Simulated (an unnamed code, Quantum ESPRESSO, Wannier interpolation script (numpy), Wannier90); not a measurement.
# 2H YF2 monolayer: intrinsic Hall effects, part 2 of 3

Aim: the intrinsic anomalous Hall and Nernst conductivities of 2H YF2 monolayer, and how far they are converged.

Quantum ESPRESSO and Wannier90; PBE, plane waves, spinors with spin–orbit coupling; Wannier interpolation.

So far. Step 4 (Self-consistent run): The run ends ferromagnetic, in the typed pattern.

## 8. Wannier90

Level of this step: PBE plane-wave DFT on spinors with spin-orbit coupling, PseudoDojo norm-conserving fully relativistic potentials; Wannier functions (Wannier90).

The subspace is chosen for smoothness across the zone with the frozen states kept; with no localisation steps the functions are the projections of the trial orbitals on that subspace.

Contents of w.win:

```
num_wann = 28
num_bands = 94
exclude_bands = 1-8
dis_win_max = 21.39
dis_froz_max = 3.55
dis_num_iter = 40
dis_conv_tol = 1e-7
dis_mix_ratio = 0.8
num_iter = 0
conv_tol = 1e-6
conv_window = 4
num_print_cycles = 50
guiding_centres = true
spinors = true
spn_formatted = true
write_u_matrices = true
begin projections
f=0.000000,-0.000000,0.500000:s;d
f=0.333333,0.666667,0.580307:s;p
f=0.333333,0.666667,0.419693:s;p
end projections
begin unit_cell_cart
ang
 3.40859141 0.00000000 0.00000000
 -1.70429571 2.95192675 0.00000000
 0.00000000 0.00000000 16.20000000
end unit_cell_cart
begin atoms_frac
Y 0.00000000 -0.00000000 0.50000000
F 0.33333333 0.66666667 0.58030734
F 0.33333333 0.66666667 0.41969266
end atoms_frac
mp_grid = 5 5 1
begin kpoints
 0.0000000000 0.0000000000 0.0000000000
 0.0000000000 0.2000000000 0.0000000000
 0.0000000000 0.4000000000 0.0000000000
 ... (the rest of the uniform mesh)
end kpoints
```

On the command line:

```sh
OMP_NUM_THREADS=1 mpirun -n 4 wannier90.x w > wannier90.out
```

The log of the run:

```text
[excerpt: banners, tables of k-points and intermediate centres left out]
                                    SYSTEM
                                    ------
                              Lattice Vectors (Ang)
                    a_1     3.408591   0.000000   0.000000
                    a_2    -1.704296   2.951927   0.000000
                    a_3     0.000000   0.000000  16.200000
                   Unit Cell Volume:     163.00298  (Ang^3)
                        Reciprocal-Space Vectors (Ang^-1)
                    b_1     1.843338   1.064252  -0.000000
                    b_2     0.000000   2.128503   0.000000
                    b_3     0.000000  -0.000000   0.387851
 *----------------------------------------------------------------------------*
 |   Site       Fractional Coordinate          Cartesian Coordinate (Ang)     |
 +----------------------------------------------------------------------------+
 | y    1   0.00000   0.00000   0.50000   |    0.00000   0.00000   8.10000    |
 | f    1   0.33333   0.66667   0.58031   |   -0.00000   1.96795   9.40098    |
 | f    2   0.33333   0.66667   0.41969   |   -0.00000   1.96795   6.79902    |
 *----------------------------------------------------------------------------*
                                ------------
[... cut ...]
  WF centre and spread   10  ( -0.000031, -0.235883,  8.099958 )     1.68402564
  WF centre and spread   11  ( -0.000002,  0.239043,  8.099984 )     2.00981079
  WF centre and spread   12  ( -0.000003,  0.234838,  8.100039 )     1.68424680
  WF centre and spread   13  (  0.007715,  1.963170,  8.191980 )     6.88043236
  WF centre and spread   14  (  0.050240,  1.937997,  8.186579 )     6.52906124
  WF centre and spread   15  ( -0.000013,  1.967959,  9.410514 )     0.63738469
  WF centre and spread   16  (  0.000125,  1.967876,  9.407524 )     0.62536147
  WF centre and spread   17  ( -0.002346,  1.981923,  9.373008 )     0.66982499
  WF centre and spread   18  ( -0.000032,  1.983281,  9.370313 )     0.67784649
  WF centre and spread   19  ( -0.000909,  1.955689,  9.373012 )     0.66956204
  WF centre and spread   20  ( -0.000020,  1.952431,  9.370306 )     0.67800503
  WF centre and spread   21  (  0.007851,  1.963094,  8.005414 )     6.90364927
  WF centre and spread   22  (  0.049344,  1.938299,  8.015550 )     6.50938403
  WF centre and spread   23  ( -0.000012,  1.967959,  6.789461 )     0.63742962
  WF centre and spread   24  (  0.000123,  1.967878,  6.792492 )     0.62533361
  WF centre and spread   25  ( -0.002333,  1.981900,  6.826975 )     0.66966504
  WF centre and spread   26  ( -0.000009,  1.983272,  6.829697 )     0.67801670
  WF centre and spread   27  ( -0.000913,  1.955707,  6.826986 )     0.66945581
  WF centre and spread   28  (  0.000019,  1.952405,  6.829701 )     0.67805485
  Sum of centres and spreads (  0.087518, 31.443225,226.800031 )    70.74998620
         Spreads (Ang^2)       Omega I      =    32.282776573
        ================       Omega D      =     9.128592088
                               Omega OD     =    29.338617582
    Final Spread (Ang^2)       Omega Total  =    70.749986242
 Writing checkpoint file w.chk... done
 *---------------------------------------------------------------------------*
 |                               PLOTTING                                    |
 *---------------------------------------------------------------------------*
 *===========================================================================*
 *===========================================================================*
 All done: wannier90 exiting
```

Hardware: 4 MPI ranks of Arm Neoverse V2, shared host.

Wannier90's subspace iteration was stopped at its cap, which is common practice; the check of the interpolation is the first test of the model.

Numbers from this step:

| Item | Value |
| --- | --- |
| gauge-invariant spread | 32.28 Å² |
| diagonal spread | 9.129 Å² |
| off-diagonal spread | 29.34 Å² |
| total spread | 70.75 Å² |

## 9. Check of the interpolation

Before any sum the model is held against the path.

Contents of w.win:

```
(the same file with)
geninterp = true
```

On the command line:

```sh
OMP_NUM_THREADS=1 postw90.x w > geninterp.out
```

The log of the run:

```text
[excerpt: banners, tables of k-points and intermediate centres left out]
                                    SYSTEM
                                    ------
                              Lattice Vectors (Ang)
                    a_1     3.408591   0.000000   0.000000
                    a_2    -1.704296   2.951927   0.000000
                    a_3     0.000000   0.000000  16.200000
                   Unit Cell Volume:     163.00298  (Ang^3)
                        Reciprocal-Space Vectors (Ang^-1)
                    b_1     1.843338   1.064252  -0.000000
                    b_2     0.000000   2.128503   0.000000
                    b_3     0.000000  -0.000000   0.387851
 *----------------------------------------------------------------------------*
 |   Site       Fractional Coordinate          Cartesian Coordinate (Ang)     |
 +----------------------------------------------------------------------------+
 | y    1   0.00000   0.00000   0.50000   |    0.00000   0.00000   8.10000    |
 | f    1   0.33333   0.66667   0.58031   |   -0.00000   1.96795   9.40098    |
 | f    2   0.33333   0.66667   0.41969   |   -0.00000   1.96795   6.79902    |
 *----------------------------------------------------------------------------*
 *-------------------------------- POSTW90 -----------------------------------*
 |  Number of Wannier Functions               :                28             |
 |  Number of electrons per state             :                 1             |
 |  Scissor shift applied to conduction bands :             0.000             |
 |  Number of valence bands                   :       not defined             |
 |  Fermi energy (eV)                         :             0.000             |
 |  Output verbosity (1=low, 5=high)          :                 1             |
[... cut ...]
 *----------------------------------------------------------------------------*
 *----------------------------------------------------------------------------*
 *------------------------Generic Band Interpolation--------------------------*
 |  Compute Properties at given k-points      :                 T             |
 |  Calculate band gradients                  :                 F             |
 |  Write data into a single file             :                 T             |
 *----------------------------------------------------------------------------*
 *---------------------------------- K-MESH ----------------------------------*
 +----------------------------------------------------------------------------+
 |                    Distance to Nearest-Neighbour Shells                    |
 |                    ------------------------------------                    |
 |          Shell             Distance (Ang^-1)          Multiplicity         |
 |          -----             -----------------          ------------         |
 +----------------------------------------------------------------------------+
 | The b-vectors are chosen automatically                                     |
 | The following shells are used:                       1,  2                 |
 +----------------------------------------------------------------------------+
 |                        Shell   # Nearest-Neighbours                        |
 |                        -----   --------------------                        |
 |                          1               2                                 |
 |                          2               6                                 |
 +----------------------------------------------------------------------------+
 | Completeness relation is fully satisfied [Eq. (B1), PRB 56, 12847 (1997)]  |
 +----------------------------------------------------------------------------+
 |                  b_k Vectors (Ang^-1) and Weights (Ang^2)                  |
 |                  ----------------------------------------                  |
 |            No.         b_k(x)      b_k(y)      b_k(z)        w_b           |
 |            ---        --------------------------------     --------        |
 +----------------------------------------------------------------------------+
 |                           b_k Directions (Ang^-1)                          |
 |                           -----------------------                          |
 |            No.           x           y           z                         |
 |            ---        --------------------------------                     |
 +----------------------------------------------------------------------------+
 Reading restart information from file w.chk :
 written on   at 23:32:43 ... done
 *---------------------------------------------------------------------------*
 |                      Generic Band Interpolation routines                  |
 *---------------------------------------------------------------------------*
 |                                All done.                                  |
 *---------------------------------------------------------------------------*
 *===========================================================================*
 *===========================================================================*
 All done: postw90 exiting
```

Wannier model against the run's bands. Electronic bands along the path, in eV, zero at the Fermi level; # counts the bands kept:

```tsv
point	#1	#2	#3	#4	#5
Γ	-0.96	0.56	1.32	1.64	2.00
halfway	-0.77	0.91	2.23	2.42	2.66
M	-0.52	0.68	1.96	2.18	2.76
halfway	-0.57	0.89	2.34	2.49	2.64
K	-0.84	1.13	2.33	2.79	3.46
halfway	-0.88	0.87	2.18	2.23	2.56
Γ	-0.96	0.56	1.32	1.64	2.00
```

The same for DFT:

```tsv
point	#1	#2	#3	#4	#5
Γ	-0.96	0.56	1.32	1.64	2.00
M	-0.74	0.72	2.22	2.60	2.76
K	-0.54	1.13	2.28	2.71	3.30
Γ	-0.96	0.56	1.32	1.64	2.00
```

Numbers from this step:

* miss along the path near the Fermi energy, r.m.s.: 0.1601 eV
* miss along the path near the Fermi energy, largest: 0.7772 eV

(Continued in part 3 of 3.)

[Logs and program files are shortened in this print: banners, set-up blocks, solver, clock and traceback lines can be left out without a mark of their own.]

[Logs are printed without paths, hosts, clocks, repeated set-up lines and the standing remarks that a program may print on its own settings, such as how far it seeks lower states.]

[Hosts, paths, dates, database ids (printed as entryN), source tags and the programs' standing remarks are cut or masked in the printed files.]

[Where a cell is said to come from a database of computed structures, the database is the Materials Project.]

[Lattice constants of own cells that a recipe calls measured were typed without a cited source.]

[This study's Quantum ESPRESSO runs used version 7.5.]
